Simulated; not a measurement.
# Simulated STM of honeycomb InAs on Ni(111)

What would an STM show on honeycomb InAs on Ni(111) at several biases?

Main program and level: unnamed code; plane-wave DFT, PBE-D3(BJ), built-in PAW, in the first sound run; inputs show where later runs differ.

This is a report of a sequence of runs, with most program output left out.

## 1. The structure

The cell holds 14 atoms: 12 Ni, 1 As and 1 In. Cell: a = 4.360 Å, b = 4.360 Å, c = 26.057 Å, α = 90.0°, β = 90.0°, γ = 120.0°. Vacuum lies along c.

## 2. Relaxing the slab

The structure is relaxed first, because levels and dipoles at a surface follow the positions of the outer atoms.

input.yaml

```yaml
crystal:
  lattice:
    - [4.36, 0.0, 0.0]
    - [-2.18, 3.7758707605, 0.0]
    - [0.0, 0.0, 26.0568188426]
  atoms:
    - { symbol: Ni, position: [0.0, 0.0, 0.3262101967], spin: 0.7 }
    - { symbol: Ni, position: [0.33333333, 0.66666667, 0.3262101967], spin: 0.7 }
    - { symbol: Ni, position: [0.66666667, 0.33333333, 0.3262101967], spin: 0.7 }
    - { symbol: Ni, position: [0.0, 0.33333333, 0.4042040976], spin: 0.7 }
    - { symbol: Ni, position: [0.33333333, 0.0, 0.4042040976], spin: 0.7 }
    - { symbol: Ni, position: [0.66666667, 0.66666667, 0.4042040976], spin: 0.7 }
    - { symbol: Ni, position: [0.0, 0.66666667, 0.4821979986], spin: 0.7 }
    - { symbol: Ni, position: [0.33333333, 0.33333333, 0.4821979986], spin: 0.7 }
    - { symbol: Ni, position: [0.66666667, 0.0, 0.4821979986], spin: 0.7 }
    - { symbol: Ni, position: [0.0, 0.0, 0.5601918995], spin: 0.7 }
    - { symbol: Ni, position: [0.33333333, 0.66666667, 0.5601918995], spin: 0.7 }
    - { symbol: Ni, position: [0.66666667, 0.33333333, 0.5601918995], spin: 0.7 }
    - { symbol: As, position: [0.66666667, 0.33333333, 0.648460541] }
    - { symbol: In, position: [0.33333333, 0.66666667, 0.6737898033] }
magnetization:
  spin_polarized: true
kpoints:
  mp_grid: { grid: [7, 7, 1] }
hamiltonian:
  xc: pbe
  dispersion: d3bj
scf:
  occupations: { method: fermi_dirac, width: 0.1 }
  convergence: { dr2_threshold: 1.0e-08 }
efield:
  axis: 3
  dipole_correction: true
  ramp_position: 0.97
  ramp_width: 0.06
relax:
  f_tol: 0.015
  max_steps: 90
  constraints: [{ sites: [0, 1, 2, 3, 4, 5] }]
output:
  write_potential: true
  write_density: true
  volumetric_format: npy
```

Started as:

```console
$ dft run input.yaml --threads 4 --pin off --max-ram 12288MiB --backend cpu --events-out ev --progress --plain --runs-dir out
```

Elapsed: 3.2 min, on 4 threads of Intel Xeon Platinum 8488C (Sapphire Rapids), shared host; peak memory 2.1 GiB; 12 min of CPU time.

The steps of the relaxation:

| step | energy less that of the first step (eV) | largest force component (eV/Å) |
| --- | --- | --- |
| 1 | 0.0000 | 0.5144 |
| 2 | -0.0533 | 0.2135 |
| 3 | -0.0712 | 0.0419 |
| 4 | -0.0726 | 0.0267 |
| 5 | -0.0734 | 0.0092 |

Forces are held to the 3 operations that the run works with; a distortion that breaks them can't arise in this run.

The atoms that moved most (Å):

| atom | dx | dy | dz | length |
| --- | --- | --- | --- | --- |
| As13 | 0.000 | 0.000 | -0.216 | 0.216 |
| Ni12 | 0.000 | 0.000 | -0.146 | 0.146 |
| In14 | 0.000 | 0.000 | -0.136 | 0.136 |
| Ni11 | 0.000 | 0.000 | -0.084 | 0.084 |
| Ni10 | 0.000 | 0.000 | -0.061 | 0.061 |
| Ni9 | 0.009 | -0.008 | -0.053 | 0.055 |
| Ni7 | 0.002 | 0.011 | -0.053 | 0.055 |
| Ni8 | -0.011 | -0.003 | -0.053 | 0.055 |

Numbers from this step:

```yaml
energy_at_zero_smearing: -80532.5591 eV
total_moment: 7.254 μB
work_function_upper_face: 3.697 eV
work_function_lower_face: 5.017 eV
dipole_along_the_normal: 0.1201 e·Å
step_between_the_vacuum_levels: -1.320 eV
```

Site moment by atom:

| atom | site moment (μB) |
| --- | --- |
| Ni1 | 0.702 |
| Ni2 | 0.717 |
| Ni3 | 0.738 |
| Ni4 | 0.711 |
| Ni5 | 0.711 |
| Ni6 | 0.711 |
| Ni7 | 0.663 |
| Ni8 | 0.663 |
| Ni9 | 0.663 |
| Ni10 | 0.625 |
| Ni11 | 0.525 |
| Ni12 | 0.337 |
| As13 | -0.004 |
| In14 | -0.013 |

The relaxation took 5 steps and lowered the energy by 0.073 eV; the largest force on the free atoms ends at 0.0092 eV/Å.

The work function of the upper face is 3.70 eV.

## 3. Images and spectra

This step: plane-wave DFT, PBE-D3(BJ), built-in PAW; Tersoff-Hamann images.

In the Tersoff-Hamann model the current follows the density of the states between the Fermi level and the bias, at the tip's place. That density is a faint tail, so the mesh is dense, empty bands are added and converged tightly, and narrow windows give the spectrum.

input.yaml

```yaml
crystal:
  lattice:
    - [4.36, 0.0, 0.0]
    - [-2.18, 3.7758707605, 0.0]
    - [0.0, 0.0, 26.0568188426]
  atoms:
    - { symbol: Ni, position: [0.0, 0.0, 0.3262101967], spin: 0.7 }
    - { symbol: Ni, position: [0.3333333333, 0.6666666667, 0.3262101967], spin: 0.7 }
    - { symbol: Ni, position: [0.6666666667, 0.3333333333, 0.3262101967], spin: 0.7 }
    - { symbol: Ni, position: [0.0, 0.33333333, 0.4042040976], spin: 0.7 }
    - { symbol: Ni, position: [0.33333333, 0.0, 0.4042040976], spin: 0.7 }
    - { symbol: Ni, position: [0.66666667, 0.66666667, 0.4042040976], spin: 0.7 }
    - { symbol: Ni, position: [0.0020696049, 0.6696618322, 0.4801541766], spin: 0.7 }
    - { symbol: Ni, position: [0.3303381678, 0.3324077727, 0.4801541766], spin: 0.7 }
    - { symbol: Ni, position: [0.6675922273, -0.0020696049, 0.4801541766], spin: 0.7 }
    - { symbol: Ni, position: [0.0, 0.0, 0.5578442294], spin: 0.7 }
    - { symbol: Ni, position: [0.3333333333, 0.6666666667, 0.5569834926], spin: 0.7 }
    - { symbol: Ni, position: [0.6666666667, 0.3333333333, 0.5546027816], spin: 0.7 }
    - { symbol: As, position: [0.6666666667, 0.3333333333, 0.6401575186] }
    - { symbol: In, position: [0.3333333333, 0.6666666667, 0.6685638661] }
magnetization:
  spin_polarized: true
kpoints:
  mp_grid: { grid: [18, 18, 1] }
hamiltonian:
  xc: pbe
  dispersion: d3bj
scf:
  occupations: { method: fermi_dirac, width: 0.05 }
  convergence: { dr2_threshold: 1.0e-09 }
  n_extra_bands: 28
efield:
  axis: 3
  dipole_correction: true
  ramp_position: 0.97
  ramp_width: 0.06
output:
  band_densities:
    - { e_range: [-0.3, 0] }
    - { e_range: [-1.0, 0] }
    - { e_range: [-2.0, 0] }
    - { e_range: [0, 0.3] }
    - { e_range: [0, 1.0] }
    - { e_range: [0, 2.0] }
    - { e_range: [-2.0, -1.8] }
    - { e_range: [-1.8, -1.6] }
    - { e_range: [-1.6, -1.4] }
    - { e_range: [-1.4, -1.2] }
    - { e_range: [-1.2, -1.0] }
    - { e_range: [-1.0, -0.8] }
    - { e_range: [-0.8, -0.6] }
    - { e_range: [-0.6, -0.4] }
    - { e_range: [-0.4, -0.2] }
    - { e_range: [-0.2, 0.0] }
    - { e_range: [0.0, 0.2] }
    - { e_range: [0.2, 0.4] }
    - { e_range: [0.4, 0.6] }
    - { e_range: [0.6, 0.8] }
    - { e_range: [0.8, 1.0] }
    - { e_range: [1.0, 1.2] }
    - { e_range: [1.2, 1.4] }
    - { e_range: [1.4, 1.6] }
    - { e_range: [1.6, 1.8] }
    - { e_range: [1.8, 2.0] }
  band_residual_tolerance: 0.0001
  dos: { projected: true, e_range: [-5, 4] }
  write_potential: true
  write_density: true
  volumetric_format: npy
```

It took 6.3 min on 4 threads; peak memory 6.9 GiB.

Numbers from this step:

* energy at zero smearing: -80532.5517 eV
* total moment: 7.300 μB
* work function, upper face: 3.693 eV
* work function, lower face: 5.005 eV
* dipole along the normal: 0.1194 e·Å
* decay constant at -0.3 V: 1.026 Å⁻¹
* decay constant at -1 V: 1.065 Å⁻¹
* decay constant at -2 V: 1.091 Å⁻¹
* decay constant at +0.3 V: 1.034 Å⁻¹
* decay constant at +1 V: 0.9720 Å⁻¹
* decay constant at +2 V: 0.8456 Å⁻¹
* step between the vacuum levels: -1.312 eV

Tip height over the top atom over a1 and a2. Constant current at the density 1.459e-04 e/Å^3, sample bias +2 V.

Values in Å, 12 rows by 16 columns, each cell a mean:
```
4.42 4.43 4.46 4.49 4.52 4.54 4.56 4.57 4.57 4.55 4.53 4.51 4.48 4.45 4.42 4.41
4.44 4.47 4.51 4.54 4.58 4.60 4.61 4.61 4.60 4.58 4.55 4.52 4.48 4.45 4.43 4.42
4.47 4.51 4.56 4.60 4.63 4.64 4.65 4.64 4.62 4.59 4.55 4.51 4.47 4.44 4.43 4.44
4.50 4.55 4.59 4.63 4.65 4.66 4.66 4.65 4.62 4.58 4.53 4.48 4.44 4.42 4.43 4.46
4.53 4.57 4.61 4.64 4.66 4.66 4.65 4.62 4.58 4.54 4.49 4.44 4.41 4.41 4.43 4.47
4.54 4.58 4.61 4.63 4.64 4.63 4.61 4.58 4.53 4.48 4.43 4.40 4.39 4.40 4.44 4.48
4.53 4.57 4.59 4.60 4.60 4.58 4.55 4.51 4.46 4.42 4.38 4.36 4.37 4.39 4.44 4.48
4.51 4.54 4.55 4.55 4.54 4.52 4.49 4.45 4.41 4.37 4.35 4.34 4.36 4.39 4.43 4.48
4.48 4.50 4.50 4.50 4.48 4.46 4.43 4.40 4.37 4.35 4.35 4.36 4.37 4.40 4.43 4.46
4.45 4.46 4.46 4.45 4.44 4.42 4.41 4.40 4.39 4.38 4.38 4.39 4.40 4.41 4.43 4.44
4.42 4.42 4.42 4.43 4.43 4.43 4.44 4.44 4.44 4.44 4.44 4.43 4.43 4.43 4.43 4.42
4.41 4.42 4.43 4.44 4.46 4.48 4.49 4.50 4.50 4.50 4.49 4.47 4.46 4.44 4.42 4.41
```
Columns: a1 from 0 to 0.967; rows upwards: a2 from 0 to 0.967.

Tip height over the top atom over a1 and a2. Constant current at the density 1.568e-04 e/Å^3, sample bias +2 V, tip polarisation 0.4 along the up spin.

Ten even steps from '0' (4.34 Å) to '9' (4.66 Å), each cell a mean:
```
222233445556666666655544332222
223334556667777777665544332222
233445667778888877766544332222
334556678888998887766544332222
345567788999999887766543322223
445677889999999887765443322233
456778899999999887655433222233
556788999999998876654332222234
567788999999988766543222122334
567788999999887665432211112334
567788899888776554321111112344
566778888877665433211000112344
566777777766554322100000112334
556666666655443211000000112334
455555555544322110000000112334
444555444433221100000001112333
344444433322211100000011122233
333333332222211111111111222223
222222222222222222222222222222
222222222223333333333332222222
222222233333444444444333322222
222223334444555555544443332222
```
Columns: a1 from 0 to 0.967; rows upwards: a2 from 0 to 0.967.

Tip height over the top atom over a1 and a2. Constant current at the density 1.053e-04 e/Å^3, sample bias -0.3 V, tip polarisation 0.4 along the up spin.

Ten even steps from '0' (2.69 Å) to '9' (3.27 Å), each cell a mean:
```
000123345566677776665443221000
011234456677777777665543221000
122345567788888887766543221000
233456778889999888766543221111
344567788999999888766543221112
445677899999999987765443222223
456778999999999887665433222234
567788999999999877654432222334
567889999999988776554322222345
667889999999887765543222223345
667888999988877655432222223445
667788888877766544322111223445
666777777776655433221111223445
566666666665544322111111223345
455555555544433221111111223344
444444444433322211111112222334
333333333322222221111222222233
222222222222222222222222222222
111111112222223333333222222111
000011112223334444443332221110
000001122334445555544433221100
000011233445556665555443221000
```
Columns: a1 from 0 to 0.967; rows upwards: a2 from 0 to 0.967.

Tip height over the top atom over a1 and a2. Constant current at the density 1.681e-05 e/Å^3, sample bias -2 V.

Ten even steps from '0' (4.39 Å) to '9' (4.64 Å), each cell a mean:
```
000112334455666666554432211000
001223445666777766655432211000
112234556777888777665433211000
123445677888888887665432211111
234456788899999887665432211111
344567889999999887654432111112
345678899999999877654322111123
456778999999998876543321111223
456788999999988765433211111234
566788999998877654332111112234
566788888888776543321100112234
566777888777655432210000112234
556667777665544321100000012234
455566665554432211000000012234
444455544433221100000000112233
333444433322211000000000111223
222332222221111000000001111222
112221111111111111111111111111
111111111111111111111111111111
000000111122222333222222111100
000001112223333444333322111000
000011123334445555444332211000
```
Columns: a1 from 0 to 0.967; rows upwards: a2 from 0 to 0.967.

Density over a1 and a2. Constant height 4.5 Å over the top atom, sample bias -2 V, tip polarisation 0.4 along the up spin.

Values in units of 1e-5 e/Å³, 12 rows by 16 columns, each cell a mean:
```
1.3 1.4 1.5 1.6 1.7 1.8 1.8 1.9 1.9 1.8 1.7 1.6 1.5 1.4 1.4 1.3
1.4 1.5 1.6 1.7 1.9 2.0 2.0 2.0 2.0 1.9 1.8 1.6 1.5 1.4 1.4 1.4
1.5 1.6 1.8 2.0 2.1 2.2 2.2 2.2 2.1 1.9 1.8 1.6 1.5 1.4 1.4 1.4
1.6 1.8 1.9 2.1 2.2 2.3 2.3 2.2 2.0 1.9 1.7 1.6 1.5 1.4 1.4 1.5
1.7 1.9 2.0 2.2 2.2 2.2 2.2 2.1 1.9 1.8 1.6 1.5 1.4 1.4 1.5 1.6
1.8 1.9 2.0 2.1 2.1 2.1 2.0 1.9 1.8 1.6 1.5 1.4 1.4 1.4 1.5 1.6
1.7 1.9 1.9 2.0 2.0 1.9 1.8 1.7 1.6 1.5 1.4 1.4 1.4 1.4 1.5 1.6
1.7 1.7 1.8 1.8 1.8 1.7 1.6 1.5 1.4 1.4 1.3 1.3 1.4 1.4 1.5 1.6
1.6 1.6 1.6 1.6 1.6 1.5 1.5 1.4 1.4 1.3 1.3 1.3 1.4 1.4 1.5 1.5
1.4 1.5 1.5 1.4 1.4 1.4 1.4 1.4 1.4 1.4 1.4 1.4 1.4 1.4 1.4 1.4
1.4 1.4 1.4 1.4 1.4 1.4 1.5 1.5 1.5 1.5 1.5 1.5 1.4 1.4 1.4 1.4
1.3 1.3 1.4 1.4 1.5 1.6 1.6 1.7 1.7 1.7 1.6 1.6 1.5 1.4 1.4 1.3
```
Columns: a1 from 0 to 0.967; rows upwards: a2 from 0 to 0.967.

The local density of states 4 A over the top atom by energy, zero at the Fermi level; values in e/(Å³ eV):

| energy (eV) | mean over the cell | over In (atom 14) | over As (atom 13) |
| --- | --- | --- | --- |
| -1.90 | 6.5e-6 | 1.2e-5 | 3.6e-6 |
| -1.70 | 2.7e-6 | 5.1e-6 | 1.6e-6 |
| -1.50 | 5.9e-6 | 1.1e-5 | 3.3e-6 |
| -1.30 | 7.5e-6 | 1.3e-5 | 4.5e-6 |
| -1.10 | 1.3e-5 | 2.4e-5 | 7.7e-6 |
| -0.90 | 2.3e-5 | 3.9e-5 | 1.5e-5 |
| -0.70 | 3.1e-5 | 5.1e-5 | 2.0e-5 |
| -0.50 | 6.0e-5 | 9.2e-5 | 4.4e-5 |
| -0.30 | 3.9e-5 | 5.9e-5 | 3.1e-5 |
| -0.10 | 6.3e-5 | 8.9e-5 | 5.2e-5 |
| 0.10 | 6.7e-5 | 1.1e-4 | 5.3e-5 |
| 0.30 | 7.9e-5 | 1.2e-4 | 6.3e-5 |
| 0.50 | 1.1e-4 | 1.7e-4 | 8.0e-5 |
| 0.70 | 1.2e-4 | 2.2e-4 | 8.2e-5 |
| 0.90 | 1.4e-4 | 2.2e-4 | 1.0e-4 |
| 1.10 | 1.6e-4 | 2.7e-4 | 1.0e-4 |
| 1.30 | 1.0e-4 | 1.9e-4 | 5.4e-5 |
| 1.50 | 1.2e-4 | 2.1e-4 | 5.7e-5 |
| 1.70 | 1.9e-4 | 3.0e-4 | 1.2e-4 |
| 1.90 | 6.1e-4 | 7.9e-4 | 4.9e-4 |

Table of spin polarisation of the vacuum states at 4 A by energy, zero at the Fermi level:

| energy (eV) | mean over the cell | over In (atom 14) | over As (atom 13) |
| --- | --- | --- | --- |
| -1.90 | -0.0891 | -0.0377 | -0.194 |
| -1.70 | -0.180 | -0.213 | -0.180 |
| -1.50 | -0.140 | -0.130 | -0.227 |
| -1.30 | 0.00498 | 0.00510 | 0.0637 |
| -1.10 | 0.736 | 0.725 | 0.684 |
| -0.90 | 0.487 | 0.411 | 0.580 |
| -0.70 | 0.0974 | -0.00100 | 0.244 |
| -0.50 | -0.522 | -0.554 | -0.432 |
| -0.30 | -0.0944 | -0.164 | 0.0260 |
| -0.10 | -0.0953 | -0.129 | -0.0468 |
| 0.10 | -0.0618 | 0.0500 | -0.166 |
| 0.30 | 0.0728 | 0.129 | 0.0201 |
| 0.50 | -0.115 | -0.217 | -0.0305 |
| 0.70 | 0.247 | 0.244 | 0.209 |
| 0.90 | -0.0925 | -0.0501 | -0.123 |
| 1.10 | -0.341 | -0.334 | -0.360 |
| 1.30 | 0.359 | 0.352 | 0.332 |
| 1.50 | -0.0244 | -0.0665 | 0.0376 |
| 1.70 | -0.164 | -0.186 | -0.135 |
| 1.90 | 0.482 | 0.473 | 0.504 |

States from 0 to 1 eV. Planar mean of the window's density against height over the top atom:

| height over the top atom (Å) | planar mean of the window's density (e/Å³) |
| --- | --- |
| 1.50 | 0.00929 |
| 1.75 | 0.00641 |
| 2.00 | 0.00426 |
| 2.25 | 0.00276 |
| 2.50 | 0.00176 |
| 2.75 | 0.00112 |
| 3.00 | 7.0e-4 |
| 3.25 | 4.4e-4 |
| 3.50 | 2.7e-4 |
| 3.75 | 1.7e-4 |
| 4.00 | 1.0e-4 |
| 4.25 | 6.4e-5 |
| 4.50 | 3.9e-5 |
| 4.75 | 2.4e-5 |
| 5.00 | 1.4e-5 |
| 5.25 | 8.8e-6 |
| 5.50 | 5.3e-6 |
| 5.75 | 3.2e-6 |
| 6.00 | 2.0e-6 |
| 6.25 | 1.2e-6 |
| 6.50 | 7.3e-7 |
| 6.75 | 4.4e-7 |
| 7.00 | 2.7e-7 |

Projected DOS per atom over height of the atomic layer and energy from the Fermi level. Layers: Ni3 Ni3 Ni3 Ni3 As In from below.

Ten even steps from '_' (0.10 states/eV) to '@' (3.56 states/eV), each cell a mean:
```
__________..
__________..
__________..
__________..
________..--
__________..
__________..
________....
........__..
++++++==____
++----**____
@@%%@@@@....
@@**++%%____
@@######____
%%++++##____
**##**++____
==++====::__
--==++====..
::====--::__
..====::..__
__::::....__
____..______
```
Columns: height of the atomic layer (Å) from 8.5 to 17.4 (not evenly spaced); rows upwards: energy from the Fermi level (eV) from -4.97 to 3.92.

Spin density in the ca plane at fractional y = 0.332, with atoms of Ni and As within 0.2 Å of it.

Ten even steps from '0' (0.0 e/Å³) to '9' (2.1 e/Å³), each cell a mean:
```
00000002520000000000000000000000000000000000
00000000000000000000000000000000000000000000
00330000000000000012000000000000000000000000
02981000000000000025100000000000000000000000
00220000000000000011000000000000000000000000
00000000000000000000000000000000000000000000
00000000000015510000000000000000000000000000
00000000000017610000000000000000000000000000
00000000000001000000000000000000000000000000
00000000110000000000000000000000000000000000
00000004940000000000000000000000000000000000
```
Columns run along c (16.0 Å, from fractional 0.29 to 0.91 of the cell), rows up along a (4.4 Å). Atoms in or near the plane, at fractional coordinates: Ni at (0.33, 0.67), Ni at (0.40, 0.00), Ni at (0.48, 0.33), Ni at (0.55, 0.67), As at (0.64, 0.67).

Band density in the ca plane at fractional y = 0.332, with atoms of Ni and As within 0.2 Å of it.

Values in units of 1e-1 Å⁻³, 6 rows by 16 columns, each cell a mean:
```
0.1 2.4 0.4 0.0 0.0 0.1 0.0 0.1 0.0 0.0 0.0 0.0 0.0 0.0 0.0 0.0
0.6 0.1 0.0 0.0 0.1 3.3 0.3 0.0 0.0 0.0 0.0 0.0 0.0 0.0 0.0 0.0
0.4 0.0 0.0 0.1 0.1 2.0 0.2 0.1 0.1 0.0 0.0 0.0 0.0 0.0 0.0 0.0
0.0 0.0 0.1 4.1 0.4 0.0 0.0 0.0 0.0 0.0 0.0 0.0 0.0 0.0 0.0 0.0
0.0 0.2 0.1 2.5 0.3 0.0 0.0 0.0 0.0 0.0 0.0 0.0 0.0 0.0 0.0 0.0
0.1 4.3 0.5 0.1 0.0 0.0 0.0 0.0 0.0 0.0 0.0 0.0 0.0 0.0 0.0 0.0
```
Columns run along c (16.0 Å, from fractional 0.35 to 0.96 of the cell), rows up along a (4.4 Å). Atoms in or near the plane, at fractional coordinates: Ni at (0.40, 0.00), Ni at (0.48, 0.33), Ni at (0.55, 0.67), As at (0.64, 0.67).

Band density in the ca plane at fractional y = 0.332, with atoms of Ni and As within 0.2 Å of it.

Values in Å⁻³, 6 rows by 16 columns, each cell a mean:
```
0.1 0.1 0.5 0.9 0.0 0.0 0.1 0.1 0.0 0.0 0.0 0.0 0.0 0.0 0.0 0.0
1.3 1.7 0.0 0.0 0.0 0.0 1.1 1.3 0.0 0.0 0.0 0.0 0.0 0.0 0.0 0.0
0.7 1.0 0.0 0.0 0.0 0.0 0.6 0.8 0.0 0.0 0.0 0.0 0.0 0.0 0.0 0.0
0.0 0.0 0.0 0.0 0.9 1.5 0.0 0.0 0.0 0.0 0.0 0.0 0.0 0.0 0.0 0.0
0.0 0.0 0.1 0.1 0.6 1.0 0.0 0.0 0.0 0.0 0.0 0.0 0.0 0.0 0.0 0.0
0.0 0.0 0.9 1.6 0.0 0.0 0.0 0.0 0.0 0.0 0.0 0.0 0.0 0.0 0.0 0.0
```
Columns run along c (16.0 Å, from fractional 0.29 to 0.91 of the cell), rows up along a (4.4 Å). Atoms in or near the plane, at fractional coordinates: Ni at (0.33, 0.67), Ni at (0.40, 0.00), Ni at (0.48, 0.33), Ni at (0.55, 0.67), As at (0.64, 0.67).

By hand: a state at energy E under a flat barrier decays with κ = 0.512 √(barrier in eV) Å⁻¹. For the window at +0.3 V the mean barrier is 3.69 − (+0.15) = 3.54 eV, so κ = 0.96 Å⁻¹ for states at the zone centre; the fit gives 1.03 Å⁻¹. It is larger, as for states with momentum along the surface, which decay faster.

Over the biases and setpoints the corrugation runs from 0.23 to 0.94 Å.

[end of part 1 of 3]

[Logs are printed without paths, hosts, clocks, repeated set-up lines and the standing remarks that a program may print on its own settings, such as how far it seeks lower states.]

[Hosts, paths, dates, database ids (printed as entryN), source tags and the programs' standing remarks are cut or masked in the printed files.]
